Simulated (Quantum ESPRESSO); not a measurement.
# Conductance against width: MgO(001) barriers between TiN(100) leads, part 2 of 4

Wanted: T at the Fermi level along a series, and its decay constant, for MgO(001) barriers between TiN(100) leads.

Quantum ESPRESSO 7.5; plane-wave DFT, PBE, PseudoDojo norm-conserving pseudopotentials.

So far. Step 2 (Self-consistent run, 1 layer): The run needed 25 iterations to bring the estimated error under 1e-07 Ry; the largest force on any atom, held or free, is 1.62 eV/Å.

**3. Transmission with pwcond.x, 1 layer**

Level of this step: transmission by pwcond, lead and junction from one cell; plane-wave DFT, PBE, PseudoDojo norm-conserving pseudopotentials (Quantum ESPRESSO).

prefixt takes both regions from one run: the lead from 0 to bdl, the scattering region from bdl to bds (units of alat). ikind = 1 puts the same lead on both sides. The program's T_tot counts both spins in a run without spin; the tables below give T per spin.

The input, j0.cond.in:

```
&inputcond
  outdir = './out'
  prefixt = 'j0.scf'
  tran_file = 'j0.cond.dat'
  bdl = 1.4142135624
  bds = 9.9044980315
  ikind = 1
  ewind = 4.0
  epsproj = 1e-05
  nz1 = 7
  energy0 = 0.4
  denergy = -0.4
/
15
  0.00000000 0.00000000 0.01562500
  0.00000000 0.12500000 0.06250000
  0.00000000 0.25000000 0.06250000
  0.00000000 0.37500000 0.06250000
  0.00000000 0.50000000 0.03125000
  0.12500000 0.12500000 0.06250000
  0.12500000 0.25000000 0.12500000
  0.12500000 0.37500000 0.12500000
  0.12500000 0.50000000 0.06250000
  0.25000000 0.25000000 0.06250000
  0.25000000 0.37500000 0.12500000
  0.25000000 0.50000000 0.06250000
  0.37500000 0.37500000 0.06250000
  0.37500000 0.50000000 0.06250000
  0.50000000 0.50000000 0.01562500
3
```

The run is started by

```bash
OMP_NUM_THREADS=1 mpirun -n 8 pwcond.x -in j0.cond.in > j0.cond.out
```

What it wrote:

```text
[banner, memory and clock lines left out]
Program PWCOND v.7.5 starts

          URL

     ./out/j0.scf.save/

     IMPORTANT: XC functional enforced from input :
     Exchange-correlation= PBE
                           (   1   4   3   4   0   0   0)
     Any further DFT definition will be discarded
     Please, verify this is what you really want

     Reading collected, re-writing distributed wavefunctions

===== INPUT FILE containing all the regions =====

     GEOMETRY:

     lattice parameter (alat)  =       5.6790  a.u.
     the volume                =    1814.0567 (a.u.)^3
     the cross section         =      32.2512 (a.u.)^2
     l of the unit cell        =       9.9045 (alat)
     number of atoms/cell      =           28
     number of atomic types    =            4

     crystal axes: (cart. coord. in units of alat)
               a(1) = (  1.0000  0.0000  0.0000 )
               a(2) = (  0.0000  1.0000  0.0000 )
               a(3) = (  0.0000  0.0000  9.9045 )

   Cartesian axes

     site n.     atom                  positions (alat units)
          1        Ti     tau(  1)=(  0.0000  0.0000  9.9045  )
          2        N      tau(  2)=(  0.5000  0.5000  9.9045  )
          3        Ti     tau(  3)=(  0.5000  0.5000  0.7071  )
          4        N      tau(  4)=(  0.0000  0.0000  0.7071  )
          5        Ti     tau(  5)=(  0.0000  0.0000  1.4142  )
          6        N      tau(  6)=(  0.5000  0.5000  1.4142  )
          7        Ti     tau(  7)=(  0.5000  0.5000  2.1213  )
          8        N      tau(  8)=(  0.0000  0.0000  2.1213  )
          9        Ti     tau(  9)=(  0.0000  0.0000  2.8284  )
         10        N      tau( 10)=(  0.5000  0.5000  2.8284  )
         11        Ti     tau( 11)=(  0.5000  0.5000  3.5355  )
         12        N      tau( 12)=(  0.0000  0.0000  3.5355  )
         13        Mg     tau( 13)=(  0.0000  0.0000  4.2451  )
         14        O      tau( 14)=(  0.5000  0.5000  4.2451  )
         15        Ti     tau( 15)=(  0.5000  0.5000  4.9548  )
         16        N      tau( 16)=(  0.0000  0.0000  4.9548  )
         17        Ti     tau( 17)=(  0.0000  0.0000  5.6619  )
         18        N      tau( 18)=(  0.5000  0.5000  5.6619  )
         19        Ti     tau( 19)=(  0.5000  0.5000  6.3690  )
         20        N      tau( 20)=(  0.0000  0.0000  6.3690  )
         21        Ti     tau( 21)=(  0.0000  0.0000  7.0761  )
         22        N      tau( 22)=(  0.5000  0.5000  7.0761  )
         23        Ti     tau( 23)=(  0.5000  0.5000  7.7832  )
         24        N      tau( 24)=(  0.0000  0.0000  7.7832  )
         25        Ti     tau( 25)=(  0.0000  0.0000  8.4903  )
         26        N      tau( 26)=(  0.5000  0.5000  8.4903  )
         27        Ti     tau( 27)=(  0.5000  0.5000  9.1974  )
         28        N      tau( 28)=(  0.0000  0.0000  9.1974  )

     nr1s                      =           32
     nr2s                      =           32
     nr3s                      =          320
     nr1sx                     =           32
     nr2sx                     =           32
     nr3sx                     =          320
     nr1                       =           32
     nr2                       =           32
     nr3                       =          320
     nr1x                      =           32
     nr2x                      =           32
     nr3x                      =          320

 _______________________________
  Radii of nonlocal spheres:

     type       ibeta     ang. mom.          radius (alat units)
       Ti         1         0                    0.2342
       Ti         2         0                    0.2377
       Ti         3         1                    0.2272
       Ti         4         1                    0.2324
       Ti         5         2                    0.2905
       Ti         6         2                    0.2941
       N          1         0                    0.2078
       N          2         0                    0.2131
       N          3         1                    0.2360
       N          4         1                    0.2377
       Mg         1         0                    0.2025
       Mg         2         0                    0.2025
       Mg         3         1                    0.2712
       Mg         4         1                    0.2729
       O          1         0                    0.2360
       O          2         0                    0.2377
       O          3         1                    0.2536
       O          4         1                    0.2553
       O          5         2                    0.2236
----- General information -----

--- T calc. with identical leads (ikind=1) ---

     nrx                       =           32
     nry                       =           32
     nz1                       =            7

     energy0               =         4.0E-01
     denergy               =        -4.0E-01
     nenergy               =          3
     ecut2d                =         7.6E+01
     ewind                 =         4.0E+00
     epsproj               =         1.0E-05

     number of k_|| points=   15
                       cryst. coord.
        k(    1) = (   0.0000000   0.0000000), wk =   0.0156250
        k(    2) = (   0.0000000   0.1250000), wk =   0.0625000
        k(    3) = (   0.0000000   0.2500000), wk =   0.0625000
        k(    4) = (   0.0000000   0.3750000), wk =   0.0625000
        k(    5) = (   0.0000000   0.5000000), wk =   0.0312500
        k(    6) = (   0.1250000   0.1250000), wk =   0.0625000
        k(    7) = (   0.1250000   0.2500000), wk =   0.1250000
        k(    8) = (   0.1250000   0.3750000), wk =   0.1250000
        k(    9) = (   0.1250000   0.5000000), wk =   0.0625000
        k(   10) = (   0.2500000   0.2500000), wk =   0.0625000
        k(   11) = (   0.2500000   0.3750000), wk =   0.1250000
        k(   12) = (   0.2500000   0.5000000), wk =   0.0625000
        k(   13) = (   0.3750000   0.3750000), wk =   0.0625000
        k(   14) = (   0.3750000   0.5000000), wk =   0.0625000
        k(   15) = (   0.5000000   0.5000000), wk =   0.0156250
----- Information about left/right lead -----

     nocros                   =           26
     noins                    =           26
     norb                     =           78
     norbf                    =          333
     nrz                      =           46

      iorb      type   ibeta   ang. mom.   m       position (alat)
        1        1       1        0        1   taunew(   1)=(  0.0000  0.0000  0.0000)
        2        1       2        0        1   taunew(   2)=(  0.0000  0.0000  0.0000)
        3        1       3        1        1   taunew(   3)=(  0.0000  0.0000  0.0000)
[...]
306        2       4        1        2   taunew( 306)=(  0.0000  0.0000  7.7832)
      307        2       4        1        3   taunew( 307)=(  0.0000  0.0000  7.7832)
      308        1       1        0        1   taunew( 308)=(  0.0000  0.0000  8.4903)
      309        1       2        0        1   taunew( 309)=(  0.0000  0.0000  8.4903)
      310        1       3        1        1   taunew( 310)=(  0.0000  0.0000  8.4903)
      311        1       3        1        2   taunew( 311)=(  0.0000  0.0000  8.4903)
      312        1       3        1        3   taunew( 312)=(  0.0000  0.0000  8.4903)
      313        1       4        1        1   taunew( 313)=(  0.0000  0.0000  8.4903)
      314        1       4        1        2   taunew( 314)=(  0.0000  0.0000  8.4903)
      315        1       4        1        3   taunew( 315)=(  0.0000  0.0000  8.4903)
      316        1       5        2        1   taunew( 316)=(  0.0000  0.0000  8.4903)
      317        1       5        2        2   taunew( 317)=(  0.0000  0.0000  8.4903)
      318        1       5        2        3   taunew( 318)=(  0.0000  0.0000  8.4903)
      319        1       5        2        4   taunew( 319)=(  0.0000  0.0000  8.4903)
      320        1       5        2        5   taunew( 320)=(  0.0000  0.0000  8.4903)
      321        1       6        2        1   taunew( 321)=(  0.0000  0.0000  8.4903)
      322        1       6        2        2   taunew( 322)=(  0.0000  0.0000  8.4903)
      323        1       6        2        3   taunew( 323)=(  0.0000  0.0000  8.4903)
      324        1       6        2        4   taunew( 324)=(  0.0000  0.0000  8.4903)
      325        1       6        2        5   taunew( 325)=(  0.0000  0.0000  8.4903)
      326        2       1        0        1   taunew( 326)=(  0.5000  0.5000  8.4903)
      327        2       2        0        1   taunew( 327)=(  0.5000  0.5000  8.4903)
      328        2       3        1        1   taunew( 328)=(  0.5000  0.5000  8.4903)
      329        2       3        1        2   taunew( 329)=(  0.5000  0.5000  8.4903)
      330        2       3        1        3   taunew( 330)=(  0.5000  0.5000  8.4903)
      331        2       4        1        1   taunew( 331)=(  0.5000  0.5000  8.4903)
      332        2       4        1        2   taunew( 332)=(  0.5000  0.5000  8.4903)
      333        2       4        1        3   taunew( 333)=(  0.5000  0.5000  8.4903)
 ngper, shell number =          193          29
 ngper, n2d =          193          72
---  E-Ef =    0.4000000  k =    0.0000000   0.0000000
---  ie =          1  ik =          1
 Nchannels of the left tip =            2
 Right moving states:
   k1(2pi/a)   k2(2pi/a)   E-Ef (eV)
   0.2366238  -0.0000000   0.4000000
   0.2366238  -0.0000000   0.4000000
 Left moving states:
   k1(2pi/a)   k2(2pi/a)   E-Ef (eV)
  -0.2366238  -0.0000000   0.4000000
  -0.2366238  -0.0000000   0.4000000

 to transmit
 Band j to band i transmissions and reflections:
    j         i     |T_ij|^2    |R_ij|^2

    1 -->     1     0.20667     0.49309
    1 -->     2     0.00000     0.30024
   Total T_j, R_j =    0.20667  0.79333

    2 -->     1     0.00000     0.30024
    2 -->     2     0.20667     0.49309
   Total T_j, R_j =    0.20667  0.79333

E-Ef(ev), T(x2 spins) =    0.4000000   0.8266848
---  E-Ef =    0.0000000  k =    0.0000000   0.0000000
---  ie =          2  ik =          1
 Nchannels of the left tip =            2
 Right moving states:
   k1(2pi/a)   k2(2pi/a)   E-Ef (eV)
   0.1696055  -0.0000000   0.0000000
   0.1696055  -0.0000000   0.0000000
 Left moving states:
   k1(2pi/a)   k2(2pi/a)   E-Ef (eV)
  -0.1696055  -0.0000000   0.0000000
  -0.1696055  -0.0000000   0.0000000

 to transmit
 Band j to band i transmissions and reflections:
    j         i     |T_ij|^2    |R_ij|^2

    1 -->     1     0.16062     0.66715
    1 -->     2     0.00000     0.17223
   Total T_j, R_j =    0.16062  0.83938

    2 -->     1     0.00000     0.17223
    2 -->     2     0.16062     0.66715
   Total T_j, R_j =    0.16062  0.83938

E-Ef(ev), T(x2 spins) =    0.0000000   0.6424873
---  E-Ef =   -0.4000000  k =    0.0000000   0.0000000
---  ie =          3  ik =          1
 Nchannels of the left tip =            2
 Right moving states:
   k1(2pi/a)   k2(2pi/a)   E-Ef (eV)
   0.0909299  -0.0000000  -0.4000000
   0.0909299  -0.0000000  -0.4000000
 Left moving states:
   k1(2pi/a)   k2(2pi/a)   E-Ef (eV)
  -0.0909304  -0.0000000  -0.4000000
  -0.0909304  -0.0000000  -0.4000000

 to transmit
 Band j to band i transmissions and reflections:
    j         i     |T_ij|^2    |R_ij|^2

    1 -->     1     0.07681     0.86331
    1 -->     2     0.00000     0.05988
   Total T_j, R_j =    0.07681  0.92319

    2 -->     1     0.00000     0.05988
    2 -->     2     0.07681     0.86331
   Total T_j, R_j =    0.07681  0.92319

E-Ef(ev), T(x2 spins) =   -0.4000000   0.3072338
 ngper, shell number =          190          93
 ngper, n2d =          190          74
[... further energies and points left out ...]
---  E-Ef =    0.4000000  k =    0.5000000   0.5000000
---  ie =          1  ik =         15
 Nchannels of the left tip =            2
 Right moving states:
   k1(2pi/a)   k2(2pi/a)   E-Ef (eV)
   0.4310186  -0.0000000   0.4000000
   0.4310186  -0.0000000   0.4000000
 Left moving states:
   k1(2pi/a)   k2(2pi/a)   E-Ef (eV)
  -0.4310186  -0.0000000   0.4000000
  -0.4310186  -0.0000000   0.4000000

 to transmit
 Band j to band i transmissions and reflections:
    j         i     |T_ij|^2    |R_ij|^2

    1 -->     1     0.26237     0.03609
    1 -->     2     0.00000     0.70154
   Total T_j, R_j =    0.26237  0.73763

    2 -->     1     0.00000     0.70154
    2 -->     2     0.26237     0.03609
   Total T_j, R_j =    0.26237  0.73763

E-Ef(ev), T(x2 spins) =    0.4000000   1.0494650
---  E-Ef =    0.0000000  k =    0.5000000   0.5000000
---  ie =          2  ik =         15
 Nchannels of the left tip =            2
 Right moving states:
   k1(2pi/a)   k2(2pi/a)   E-Ef (eV)
   0.3811271  -0.0000000   0.0000000
   0.3811271  -0.0000000   0.0000000
 Left moving states:
   k1(2pi/a)   k2(2pi/a)   E-Ef (eV)
  -0.3811271  -0.0000000   0.0000000
  -0.3811271  -0.0000000   0.0000000

 to transmit
 Band j to band i transmissions and reflections:
    j         i     |T_ij|^2    |R_ij|^2

    1 -->     1     0.30471     0.08663
    1 -->     2     0.00000     0.60866
   Total T_j, R_j =    0.30471  0.69529

    2 -->     1     0.00000     0.60866
    2 -->     2     0.30471     0.08663
   Total T_j, R_j =    0.30471  0.69529

E-Ef(ev), T(x2 spins) =    0.0000000   1.2188374
---  E-Ef =   -0.4000000  k =    0.5000000   0.5000000
---  ie =          3  ik =         15
 Nchannels of the left tip =            2
 Right moving states:
   k1(2pi/a)   k2(2pi/a)   E-Ef (eV)
   0.3333775  -0.0000000  -0.4000000
   0.3333775  -0.0000000  -0.4000000
 Left moving states:
   k1(2pi/a)   k2(2pi/a)   E-Ef (eV)
  -0.3333775  -0.0000000  -0.4000000
  -0.3333775  -0.0000000  -0.4000000

 to transmit
 Band j to band i transmissions and reflections:
    j         i     |T_ij|^2    |R_ij|^2

    1 -->     1     0.32934     0.15285
    1 -->     2     0.00000     0.51780
   Total T_j, R_j =    0.32934  0.67066

    2 -->     1     0.00000     0.51780
    2 -->     2     0.32934     0.15285
   Total T_j, R_j =    0.32934  0.67066

E-Ef(ev), T(x2 spins) =   -0.4000000   1.3173704
   T_tot     0.40000      0.78742E+00
   T_tot     0.00000      0.47038E+00
   T_tot    -0.40000      0.37402E+00

Note: The following floating-point exceptions are signalling: IEEE_UNDERFLOW_FLAG
Note: The following floating-point exceptions are signalling: IEEE_UNDERFLOW_FLAG
Note: The following floating-point exceptions are signalling: IEEE_UNDERFLOW_FLAG
Note: The following floating-point exceptions are signalling: IEEE_UNDERFLOW_FLAG
Note: The following floating-point exceptions are signalling: IEEE_UNDERFLOW_FLAG
Note: The following floating-point exceptions are signalling: IEEE_UNDERFLOW_FLAG
Note: The following floating-point exceptions are signalling: IEEE_UNDERFLOW_FLAG
Note: The following floating-point exceptions are signalling: IEEE_UNDERFLOW_FLAG
```

The job ended after 2 min (8 MPI ranks of Arm Neoverse N1, shared host; peak memory 0.59 GiB).

This step gave:

```
lead channels at the Fermi level, one spin : 1.25
transmission at the Fermi level, one spin  : 0.2352
conductance                                : 0.2352 G₀
```

Per spin; mean over the k mesh across the current. Table of open channels, zone mean by energy, zero at the Fermi level:

```tsv
energy (eV)	open channels, zone mean
-0.400	1.19
0.000	1.25
0.400	1.94
```

Per spin; mean over the k mesh across the current. Transmission, zone mean against energy, zero at the Fermi level:

```tsv
energy (eV)	transmission, zone mean
-0.400	0.187
0.000	0.235
0.400	0.394
```

At 0.000 eV; k in fractions of b1, b2. Transmission by k point:

```tsv
k1	k2	weight	t	channels
0	0	0.01562	0.3212	2
0	0.125	0.0625	0.1476	2
0	0.25	0.0625	0.07025	2
0	0.375	0.0625	0	0
0	0.5	0.03125	0	0
0.125	0.125	0.0625	0	0
0.125	0.25	0.125	0.2356	1
0.125	0.375	0.125	0.1271	1
0.125	0.5	0.0625	0	0
0.25	0.25	0.0625	0.2906	1
0.25	0.375	0.125	0.379	2
0.25	0.5	0.0625	0.4371	2
0.375	0.375	0.0625	0.515	2
0.375	0.5	0.0625	0.5865	2
0.5	0.5	0.01562	0.6094	2
```

The run is unpolarised; a magnetic state was not tried, may lie lower and would change T.

[end of part 2 of 4]

[Logs are printed without paths, hosts, clocks, repeated set-up lines and the standing remarks that a program may print on its own settings, such as how far it seeks lower states.]

[Hosts, paths, dates, database ids (printed as entryN), source tags and the programs' standing remarks are cut or masked in the printed files.]

[Maps of the electrostatic potential energy from the unnamed code leave out the sawtooth potential of an applied field or a dipole correction, so their vacuum need not be flat; planar profiles and work functions include it.]
